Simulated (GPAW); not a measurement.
## YI3 monolayer: dipole along the normal against field, fitted and tested on a withheld row

System: YI3 monolayer, 6 I and 2 Y in the cell. Cell as run: a = 7.708, b = 7.708, c = 21.532 Å, angles 90.0, 90.0, 120.0°, 8 atoms. From the study “Screening of a field by YI3 monolayer”.

Method: GPAW, PAW setups; layer in a repeated cell with vacuum, relaxation of atoms and in-plane cell; induced dipole against applied field (GPAW 26.7.0). Settings shared by all rows: cutoff 400 eV. The levels nearest the Fermi level on the mesh lie 3.15 eV apart, so the slab is gapped there: the smearing puts the Fermi level inside the gap, and from either face the ionisation energy is the work function plus 1.7 eV. Both are Kohn-Sham levels on the mesh, and semilocal gaps are too small, so the affinity tends to come out too large and the ionisation energy too small. The layer's cell and atoms come from the relaxation; spin-orbit coupling and temperature are left out.

The table, with one value held back:

```tsv
field (V/Å)	dipole along the normal (e·Å)
-0.2	-0.2976
-0.1	?
-0.05	-0.0744
0	-0.0009
0.05	0.0744
0.1	0.1488
0.2	0.2976
0.3	0.4465
```

Choose a law, fit it, and give the withheld dipole along the normal (field = -0.1 V/Å).

**Law.** In a weak field the induced dipole is proportional to the field, so the points should lie on a straight line whose intercept is the permanent dipole. In symbols, p = c0 + c1 F, with dipole along the normal in e·Å.

**Fit.** Least squares on 7 rows: the means are 0.0571429 for F and 0.0849143 for the value; the sums about the means are Sxx = 0.162143 and Sxy = 0.241344. So c1 = Sxy/Sxx = 1.48847 and c0 = 0.0849143 − c1 × 0.0571429 = -1.4097e-4.

```tsv
field (V/Å)	computed	fit	computed − fit
-0.2	-0.2976	-0.29783	0.00023
-0.05	-0.0744	-0.07456	0.00016
0	-0.0009	-0.00014	-0.00076
0.05	0.0744	0.07428	0.00012
0.1	0.1488	0.14871	0.00009
0.2	0.2976	0.29755	0.00005
0.3	0.4465	0.44640	0.00010
```

The slope, 1.49 e Å²/V, is the response of the cell; times 14.40 eV Å it is a polarisability volume α of 21.4 Å³. Over the cell's area of 51.46 Å², 4πα/A = 5.23 Å, which in a slab model is d (1 − 1/ε).

**Prediction.** At field = -0.1 V/Å the law predicts -0.14899 e·Å. The computed value is -0.1488 e·Å, 0.00019 above the prediction (0.1 % of it). The row lies between fitted rows, so this is an interpolation. The miss is smaller than the rms residual of the fit, 0.00031.

Wall times in the study that this comes from, which may hold more runs than are used here (GPAW, whole script, PBE, YI3, 8 atoms, k-mesh 6×6, cutoff 400 eV): 8 runs, 2.5 to 7.4 min each, on 1 thread of Arm Neoverse V1, shared host.

[Logs are printed without paths, hosts, clocks, repeated set-up lines and the standing remarks that a program may print on its own settings, such as how far it seeks lower states.]

[Hosts, paths, dates, database ids (printed as entryN), source tags and the programs' standing remarks are cut or masked in the printed files.]
